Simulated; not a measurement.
# KI (model cell, started as layered BN type): phonon inputs changed, part 3 of 3

Which inputs matter for the phonons of KI (model cell, started as layered BN type), and which break the run?

DFT PBEsol, scalar-relativistic, plane waves, PAW; PAW set soft_1.

So far, highest frequency on the path or at a solved wavevector (cm⁻¹): step 3 (the dispersion) 138.

The structure was built from a prototype and need not be the compound's stable phase.

### Step 5. Test: Gaussian smearing 0.01 eV

The change under test: Gaussian smearing 0.01 eV. Smearing changes how the states near the Fermi level or the gap screen a displacement. Against the base run the input also has no typed dielectric and Born tensors.

File input.yaml:

```yaml
crystal:
  lattice:
    - [5.9754663732, 0.0, 0.0]
    - [-2.9877331866, 5.1749056787, 0.0]
    - [0.0, 0.0, 6.950124555]
  atoms:
    - { symbol: K, position: [0.3333333333, 0.6666666667, 0.25] }
    - { symbol: K, position: [0.6666666667, 0.3333333333, 0.75] }
    - { symbol: I, position: [0.6666666667, 0.3333333333, 0.25] }
    - { symbol: I, position: [0.3333333333, 0.6666666667, 0.75] }
kpoints:
  mp_grid: { grid: [6, 6, 4] }
hamiltonian:
  xc: pbesol
  pseudopotentials: { kind: paw, paw: { folder: soft_1 }, xc_functional: pbe }
scf:
  occupations: { method: gaussian, width: 0.01 }
output:
  eigenvalues: true
phonons:
  method: dfpt
  qmesh: [2, 2, 2]
  temperatures: { t_max: 1000, t_step: 50 }
  qpath:
    path:
      - [[0.0, 0.0, 0.0], [0.5, 0.0, 0.0], [0.33333333, 0.33333333, 0.0], [0.0, 0.0, 0.0], [0.0, 0.0, 0.5], [0.5, 0.0, 0.5], [0.33333333, 0.33333333, 0.5], [0.0, 0.0, 0.5]]
      - [[0.5, 0.0, 0.5], [0.5, 0.0, 0.0]]
      - [[0.33333333, 0.33333333, 0.5], [0.33333333, 0.33333333, 0.0]]
    npoints: 10
```

Run with:

```
$ dft run input.yaml --threads 4 --pin off --max-ram 10240MiB --backend cpu --events-out ev --progress --plain --runs-dir out
```

Numbers of over 12 decimals in the logs are rounded to 6 here.

The log of the run:

```text
[...]
Crystal: 4 atoms, lattice volume = 214.915 Å³
Basis set: ecut = 420 eV, 4163 PW (Γ), exchange–correlation on 80×80×96 points (8 copies of the dense FFT grid, shifted against one another)
Bands: 32, of which v1, the nominal top of the filled ones, is band 26 counted from 1 (25 counted from 0)
Symmetry: 24 space group operations
k-points: 21 of 144
[...]
SCF iter   1: F=—  HF=-17904.933824 eV  |F-HF|=—  |Δ(HF+E_count)|=         —  Δρ=3.72e-2  dr2=5.76e0  ethr=3.10e-3  ⟨swp⟩=10.7  Hψ=4003  notcnv=0
[...]
SCF iter  11: F=-17902.488939 eV  HF=-17902.488939 eV  |F-HF|=5.46e-11  |Δ(HF+E_count)|=  4.51e-10  Δρ=3.68e-8  dr2=4.83e-12  ethr=1.00e-12  ⟨swp⟩=18.2  Hψ=4881  notcnv=0
SCF 1 converged in 11 iterations: F = -17902.488939 eV  dr2 = 4.83e-12
[...]
iter 1 solved again at ethr=5.97e-7 eV; its pass at ethr=3.10e-3 eV (dr2=3.10e-4 eV) is discarded
SCF iter   1: F=—  HF=-17902.488851 eV  |F-HF|=—  |Δ(HF+E_count)|=         —  Δρ=1.54e-6  dr2=1.47e-9  ethr=5.97e-7  ⟨swp⟩=4.0  Hψ=5515  notcnv=0
eigensolver tolerance schedule: the retry pair's looser diagonalisation over-reported the residual by 211677.80 of it (diagonalisation noise at an unbounded share of the residual, at the tolerance the schedule requests for it); recorded, not acted on — ethr = c·dr2/N_el stays at c = 1.0e-1
[...]
SCF iter   2: F=—  HF=-17902.488939 eV  |F-HF|=—  |Δ(HF+E_count)|=   8.83e-5  Δρ=7.38e-7  dr2=3.97e-10  ethr=2.82e-12  ⟨swp⟩=4.1  Hψ=1935  notcnv=0
[...]
SCF iter   6: F=-17902.488939 eV  HF=-17902.488939 eV  |F-HF|=0.00e0  |Δ(HF+E_count)|=  7.28e-12  Δρ=2.63e-8  dr2=4.65e-13  ethr=1.00e-12  ⟨swp⟩=3.5  Hψ=1651  notcnv=0
SCF 2 converged in 6 iterations: F = -17902.488939 eV  dr2 = 4.65e-13
k-points: 47 of 144 (irreducible under 2 space group operations, time reversal used)
[...]
SCF iter   3: F=-17902.488939 eV  HF=-17902.488939 eV  |F-HF|=1.46e-11  |Δ(HF+E_count)|=  1.82e-11  Δρ=1.67e-7  dr2=2.93e-11  ethr=1.00e-12  ⟨swp⟩=1.4  Hψ=3303  notcnv=0
SCF 3 converged in 3 iterations: F = -17902.488939 eV  dr2 = 2.93e-11
[...]
SCF converged after 11 iterations
Free energy (F): -17902.488939 eV
[...]
Internal energy: -17902.488939 eV  (E = F + TS)
E sigma→0 (E₀):  -17902.488939 eV
Fermi energy:    2.723224 eV
[...]
--- Band table (eV; the first three rows and the last of 21) ---
  k-point 0: bands = [... 22 lower, 0.2374, 0.5106, 0.5106, 0.8247, 4.6218, 6.6731, 7.0929, 7.0929, ... 2 higher]
  k-point 1: bands = [... 22 lower, 0.2685, 0.4604, 0.4604, 0.5098, 5.0310, 6.5328, 7.3059, 7.3059, ... 2 higher]
  k-point 2: bands = [... 22 lower, 0.3551, 0.3551, 0.3551, 0.3551, 5.8220, 5.8220, 7.7865, 7.7865, ... 2 higher]
  k-point 20: bands = [... 22 lower, 0.2932, 0.2932, 0.5882, 0.5882, 6.4803, 6.4803, 7.3166, 7.3166, ... 2 higher]
[...]
ASR residual: 6.440e-5 → 0.000e0 eV/Å²; symmetrization residual: 1.170e-5 eV/Å²
  ASR residual per site (eV/Å²): 6.44e-5 6.44e-5 5.47e-5 5.47e-5
[...]
Unit cell's response to a homogeneous field, on a k mesh of 6×6×4: 2 representative field directions (Σ response iterations 17)
  ε∞ (high-frequency dielectric tensor):
        2.378087    -0.000000     0.000000
       -0.000000     2.378087    -0.000000
        0.000000     0.000000     2.576959
  ε⁰ (static dielectric tensor): not given — the deck does not say what the cell's rigid motions are, and on a molecule in a box or a wire the rigid rotations would enter the sum over the modes at Γ. For a crystal or a slab, whose only rigid motions are the translations, set phonons.rigid_motions: translations.
  Born effective charges Z* (e; rows j = field, columns β = displacement):
    site 0:
         1.00392   -0.00000    0.00000
        -0.00000    1.00392    0.00000
         0.00000   -0.00000    1.17708
    site 1:
         1.00392    0.00000    0.00000
         0.00000    1.00392    0.00000
        -0.00000   -0.00000    1.17708
    site 2:
        -1.00392   -0.00000   -0.00000
        -0.00000   -1.00392   -0.00000
         0.00000    0.00000   -1.17708
    site 3:
        -1.00392   -0.00000   -0.00000
         0.00000   -1.00392   -0.00000
         0.00000    0.00000   -1.17708
  Z* charge neutrality: 4.188e-5 e pre-enforcement
  k-mesh period / interband length: 27.8 Å / 1.61 Å = 17.24 at k = (0.0000, 0.0000, 0.0000), direct gap 3.797 eV — 14 or more, which is no proof of convergence
  optical modes at Γ without the LO–TO term, one row a degenerate level:
      ω (cm⁻¹)  modes    IR ((D/Å)²/amu)
         29.37      2             0.0000
         46.14      1             0.0000
        100.37      2             3.1117
        101.26      2             0.0000
        104.23      1             2.1389
        111.37      1             0.0000
  optical modes at Γ + LO–TO along q̂ = [1.0000, 0.0000, 0.0000]:
      ω (cm⁻¹)  modes    IR ((D/Å)²/amu)
         29.37      2             0.0000
         46.14      1             0.0000
        100.37      1             1.5559
        101.26      2             0.0000
        104.23      1             2.1389
        111.37      1             0.0000
        128.71      1             1.5559
  optical modes at Γ + LO–TO along q̂ = [0.0000, 1.0000, 0.0000]:
      ω (cm⁻¹)  modes    IR ((D/Å)²/amu)
         29.37      2             0.0000
         46.14      1             0.0000
        100.37      1             1.5559
        101.26      2             0.0000
        104.23      1             2.1389
        111.37      1             0.0000
        128.71      1             1.5559
  optical modes at Γ + LO–TO along q̂ = [0.0000, 0.0000, 1.0000]:
      ω (cm⁻¹)  modes    IR ((D/Å)²/amu)
         29.37      2             0.0000
         46.14      1             0.0000
        100.37      2             3.1117
        101.26      2             0.0000
        111.37      1             0.0000
        138.20      1             2.1389
--- Phonons (arbitrary-q DFPT): 4 irreducible q on the 2×2×2 mesh ---
[...]
interpolated dispersion: 94 rows × 12 modes
[...]
```

It took 3 min on 4 threads of Intel Xeon Platinum 8259CL at 2.50GHz (Skylake/Cascade Lake), shared host; peak memory 1.6 GiB; 11 min of CPU time.

Numbers from this step:

```yaml
sum_rule_residual_before_enforcement: 6.44e-5 eV/Å²
miss_of_the_charge_sum_rule: 4.19e-5 e
```

Frequencies (cm⁻¹) solved at each irreducible wavevector; negative means imaginary. Frequencies by wavevector, by row:

| q in reciprocal lattice units | star | mode 1 | mode 2 | mode 3 | mode 4 | mode 10 | mode 11 | mode 12 |
| --- | --- | --- | --- | --- | --- | --- | --- | --- |
| 0 0 0 | 1 | 0 | 0 | 0 | 29.4 | 101.3 | 104.2 | 111.4 |
| 0 0 -0.5 | 1 | 21.8 | 21.8 | 21.8 | 21.8 | 101 | 115.3 | 115.3 |
| 0 -0.5 0 | 3 | 8.5 | 27 | 35.6 | 37 | 106.3 | 106.7 | 109 |
| 0 -0.5 -0.5 | 3 | 27.2 | 27.2 | 50.5 | 50.5 | 99.9 | 120.5 | 120.5 |

Without the LO-TO term. Patterns of degenerate modes are one choice out of their space. The modes at Γ (shares of kinetic energy by element, %):

| mode | frequency (cm⁻¹) | symmetry | K % | I % |
| --- | --- | --- | --- | --- |
| 1 | 0.0 | acoustic | 24 | 76 |
| 2 | 0.0 | acoustic | 24 | 76 |
| 3 | 0.0 | acoustic | 24 | 76 |
| 4 | 29.4 | E2g | 20 | 80 |
| 5 | 29.4 | E2g | 20 | 80 |
| 6 | 46.1 | B1g | 16 | 84 |
| 7 | 100.4 | E1u | 76 | 24 |
| 8 | 100.4 | E1u | 76 | 24 |
| 9 | 101.3 | E2g | 80 | 20 |
| 10 | 101.3 | E2g | 80 | 20 |
| 11 | 104.2 | A2u | 76 | 24 |
| 12 | 111.4 | B1g | 84 | 16 |

With Gaussian smearing 0.01 eV the modes on the same q mesh, paired by rank, move by less than 0.1 cm⁻¹. The gap is many times the width, so the smearing changes the occupations by next to nothing.

### Step 6. Test: cold smearing 0.2 eV

The change under test: cold smearing 0.2 eV. Smearing changes how the states near the Fermi level or the gap screen a displacement. Against the base run the input also has no typed dielectric and Born tensors.

Changes to input.yaml since step 5:

```diff
@@ -16,3 +16,3 @@
 scf:
-  occupations: { method: gaussian, width: 0.01 }
+  occupations: { method: cold, width: 0.2 }
 output:
```

The log of the run:

```text
[...]
Crystal: 4 atoms, lattice volume = 214.915 Å³
Basis set: ecut = 420 eV, 4163 PW (Γ), exchange–correlation on 80×80×96 points (8 copies of the dense FFT grid, shifted against one another)
Bands: 32, of which v1, the nominal top of the filled ones, is band 26 counted from 1 (25 counted from 0)
Symmetry: 24 space group operations
k-points: 21 of 144
[...]
SCF iter   1: F=—  HF=-17904.933807 eV  |F-HF|=—  |Δ(HF+E_count)|=         —  Δρ=3.72e-2  dr2=5.76e0  ethr=3.10e-3  ⟨swp⟩=9.0  Hψ=3645  notcnv=0
[...]
SCF iter  11: F=-17902.488939 eV  HF=-17902.488939 eV  |F-HF|=5.46e-11  |Δ(HF+E_count)|=  4.69e-10  S|Δr|=    0.00e0  Δρ=3.64e-8  dr2=4.80e-12  ethr=1.00e-12  ⟨swp⟩=18.4  Hψ=5126  notcnv=0
SCF 1 converged in 11 iterations: F = -17902.488939 eV  dr2 = 4.80e-12
[...]
SCF iter   5: F=-17902.488939 eV  HF=-17902.488939 eV  |F-HF|=0.00e0  |Δ(HF+E_count)|=  7.28e-12  S|Δr|=    0.00e0  Δρ=1.14e-7  dr2=8.16e-12  ethr=1.00e-12  ⟨swp⟩=3.5  Hψ=2419  notcnv=0
SCF 2 converged in 5 iterations: F = -17902.488939 eV  dr2 = 8.16e-12
k-points: 47 of 144 (irreducible under 2 space group operations, time reversal used)
[...]
SCF iter   3: F=-17902.488939 eV  HF=-17902.488939 eV  |F-HF|=1.09e-11  |Δ(HF+E_count)|=  2.55e-11  Δρ=1.98e-7  dr2=3.54e-11  ethr=1.00e-12  ⟨swp⟩=1.6  Hψ=3341  notcnv=0
SCF 3 converged in 3 iterations: F = -17902.488939 eV  dr2 = 3.54e-11
[...]
SCF converged after 11 iterations
Stability not checked: this state was not tested for a lower state beside it, because cold or Methfessel-Paxton smearing, or corrected tetrahedra, fill the levels in a way that the test cannot read (fill_not_monotonic; see scf.lower_state_search)
Free energy (F): -17902.488939 eV
[...]
Internal energy: -17902.488939 eV  (E = F + TS)
E sigma→0 (E₀):  -17902.488939 eV
Fermi energy:    2.863943 eV
Step filling:    the computed levels leave a gap of 3.7971 eV = 19.0 smearing widths at the electron count; against every level under it full and every level over it empty, smearing changes F+E_penalty+E_count by +8.84e-44 meV and its σ→0 estimate by -3.87e-40 meV
[...]
--- Band table (eV; the first three rows and the last of 21) ---
  k-point 0: bands = [... 22 lower, 0.2374, 0.5106, 0.5106, 0.8247, 4.6218, 6.6731, 7.0929, 7.0929, ... 2 higher]
  k-point 1: bands = [... 22 lower, 0.2685, 0.4604, 0.4604, 0.5098, 5.0310, 6.5328, 7.3059, 7.3059, ... 2 higher]
  k-point 2: bands = [... 22 lower, 0.3551, 0.3551, 0.3551, 0.3551, 5.8220, 5.8220, 7.7865, 7.7865, ... 2 higher]
  k-point 20: bands = [... 22 lower, 0.2932, 0.2932, 0.5882, 0.5882, 6.4803, 6.4803, 7.3166, 7.3166, ... 2 higher]
[...]
ASR residual: 6.640e-5 → 0.000e0 eV/Å²; symmetrization residual: 1.146e-5 eV/Å²
  ASR residual per site (eV/Å²): 6.64e-5 6.64e-5 3.80e-5 3.80e-5
[...]
ε∞ (high-frequency dielectric tensor):
        2.378087    -0.000000     0.000000
       -0.000000     2.378087     0.000000
       -0.000000     0.000000     2.576958
[...]
Born effective charges Z* (e; rows j = field, columns β = displacement):
    site 0:
         1.00392   -0.00000   -0.00000
        -0.00000    1.00392   -0.00000
        -0.00000    0.00000    1.17708
    site 1:
         1.00392   -0.00000   -0.00000
        -0.00000    1.00392   -0.00000
         0.00000    0.00000    1.17708
    site 2:
        -1.00392    0.00000    0.00000
         0.00000   -1.00392    0.00000
         0.00000   -0.00000   -1.17708
    site 3:
        -1.00392   -0.00000    0.00000
         0.00000   -1.00392    0.00000
         0.00000    0.00000   -1.17708
  Z* charge neutrality: 4.220e-5 e pre-enforcement
[...]
optical modes at Γ without the LO–TO term, one row a degenerate level:
      ω (cm⁻¹)  modes    IR ((D/Å)²/amu)
         29.37      2             0.0000
         46.14      1             0.0000
        100.37      2             3.1117
        101.26      2             0.0000
        104.23      1             2.1389
        111.37      1             0.0000
  optical modes at Γ + LO–TO along q̂ = [1.0000, 0.0000, 0.0000]:
      ω (cm⁻¹)  modes    IR ((D/Å)²/amu)
         29.37      2             0.0000
         46.14      1             0.0000
        100.37      1             1.5559
        101.26      2             0.0000
        104.23      1             2.1389
        111.37      1             0.0000
        128.71      1             1.5559
  optical modes at Γ + LO–TO along q̂ = [0.0000, 1.0000, 0.0000]:
      ω (cm⁻¹)  modes    IR ((D/Å)²/amu)
         29.37      2             0.0000
         46.14      1             0.0000
        100.37      1             1.5559
        101.26      2             0.0000
        104.23      1             2.1389
        111.37      1             0.0000
        128.71      1             1.5559
  optical modes at Γ + LO–TO along q̂ = [0.0000, 0.0000, 1.0000]:
      ω (cm⁻¹)  modes    IR ((D/Å)²/amu)
         29.37      2             0.0000
         46.14      1             0.0000
        100.37      2             3.1117
        101.26      2             0.0000
        111.37      1             0.0000
        138.20      1             2.1389
--- Phonons (arbitrary-q DFPT): 4 irreducible q on the 2×2×2 mesh ---
[...]
interpolated dispersion: 94 rows × 12 modes
[...]
```

The job ended after 2.9 min (4 threads; peak memory 1.6 GiB; 11 min of CPU time).

Numbers from this step:

| Item | Value |
| --- | --- |
| sum-rule residual before enforcement | 6.64e-5 eV/Å² |
| miss of the charge sum rule | 4.22e-5 e |

Frequencies (cm⁻¹) solved at each irreducible wavevector; negative means imaginary. Frequencies by wavevector, by row:

| q in reciprocal lattice units | star | mode 1 | mode 2 | mode 3 | mode 4 | mode 10 | mode 11 | mode 12 |
| --- | --- | --- | --- | --- | --- | --- | --- | --- |
| 0 0 0 | 1 | 0 | 0 | 0 | 29.4 | 101.3 | 104.2 | 111.4 |
| 0 0 -0.5 | 1 | 21.8 | 21.8 | 21.8 | 21.8 | 101 | 115.3 | 115.3 |
| 0 -0.5 0 | 3 | 8.5 | 27 | 35.6 | 37 | 106.3 | 106.7 | 109 |
| 0 -0.5 -0.5 | 3 | 27.2 | 27.2 | 50.5 | 50.5 | 99.9 | 120.5 | 120.5 |

Without the LO-TO term. Patterns of degenerate modes are one choice out of their space. The modes at Γ (shares of kinetic energy by element, %):

| mode | frequency (cm⁻¹) | symmetry | K % | I % |
| --- | --- | --- | --- | --- |
| 1 | 0.0 | acoustic | 24 | 76 |
| 2 | 0.0 | acoustic | 24 | 76 |
| 3 | 0.0 | acoustic | 24 | 76 |
| 4 | 29.4 | E2g | 20 | 80 |
| 5 | 29.4 | E2g | 20 | 80 |
| 6 | 46.1 | B1g | 16 | 84 |
| 7 | 100.4 | E1u | 76 | 24 |
| 8 | 100.4 | E1u | 76 | 24 |
| 9 | 101.3 | E2g | 80 | 20 |
| 10 | 101.3 | E2g | 80 | 20 |
| 11 | 104.2 | A2u | 76 | 24 |
| 12 | 111.4 | B1g | 84 | 16 |

With cold smearing 0.2 eV the modes on the same q mesh, paired by rank, move by less than 0.1 cm⁻¹. The gap is many times the width, so the smearing changes the occupations by next to nothing.

### Step 7. Summary of results

```
highest optical mode at the zone centre (no LO-TO term), base                      : 111 cm⁻¹
lowest optical zone-centre mode, base                                              : 29.4 cm⁻¹
highest optical mode at the zone centre (no LO-TO term), Gaussian smearing 0.01 eV : 111 cm⁻¹
lowest optical zone-centre mode, Gaussian smearing 0.01 eV                         : 29.4 cm⁻¹
highest optical mode at the zone centre (no LO-TO term), cold smearing 0.2 eV      : 111 cm⁻¹
lowest optical zone-centre mode, cold smearing 0.2 eV                              : 29.4 cm⁻¹
```

**Reading.** Of the tests that ran, the largest move (46.1 cm⁻¹) comes with a smaller cell. With a smaller cell the modes on the same q mesh, paired by rank, move by up to 46.1 cm⁻¹, and the result is not to be trusted. With Gaussian smearing 0.01 eV the modes on the same q mesh, paired by rank, move by less than 0.1 cm⁻¹. The gap is many times the width, so the smearing changes the occupations by next to nothing. With cold smearing 0.2 eV the modes on the same q mesh, paired by rank, move by less than 0.1 cm⁻¹. The gap is many times the width, so the smearing changes the occupations by next to nothing. The program warns that the interpolation holds no quadrupole term, so branches close to Γ can be off in this crystal. Spin-orbit coupling is left out, which can matter for the heavy elements here. The PAW files were made for PBE and serve the other functionals too. The starting cell was built on a prototype and not taken from a measurement, so the phase need not exist. These are harmonic frequencies at zero temperature: anharmonic shifts, linewidths and thermal expansion are left out.

[Logs are printed without paths, hosts, clocks, repeated set-up lines and the standing remarks that a program may print on its own settings, such as how far it seeks lower states.]

[Hosts, paths, dates, database ids (printed as entryN), source tags and the programs' standing remarks are cut or masked in the printed files.]
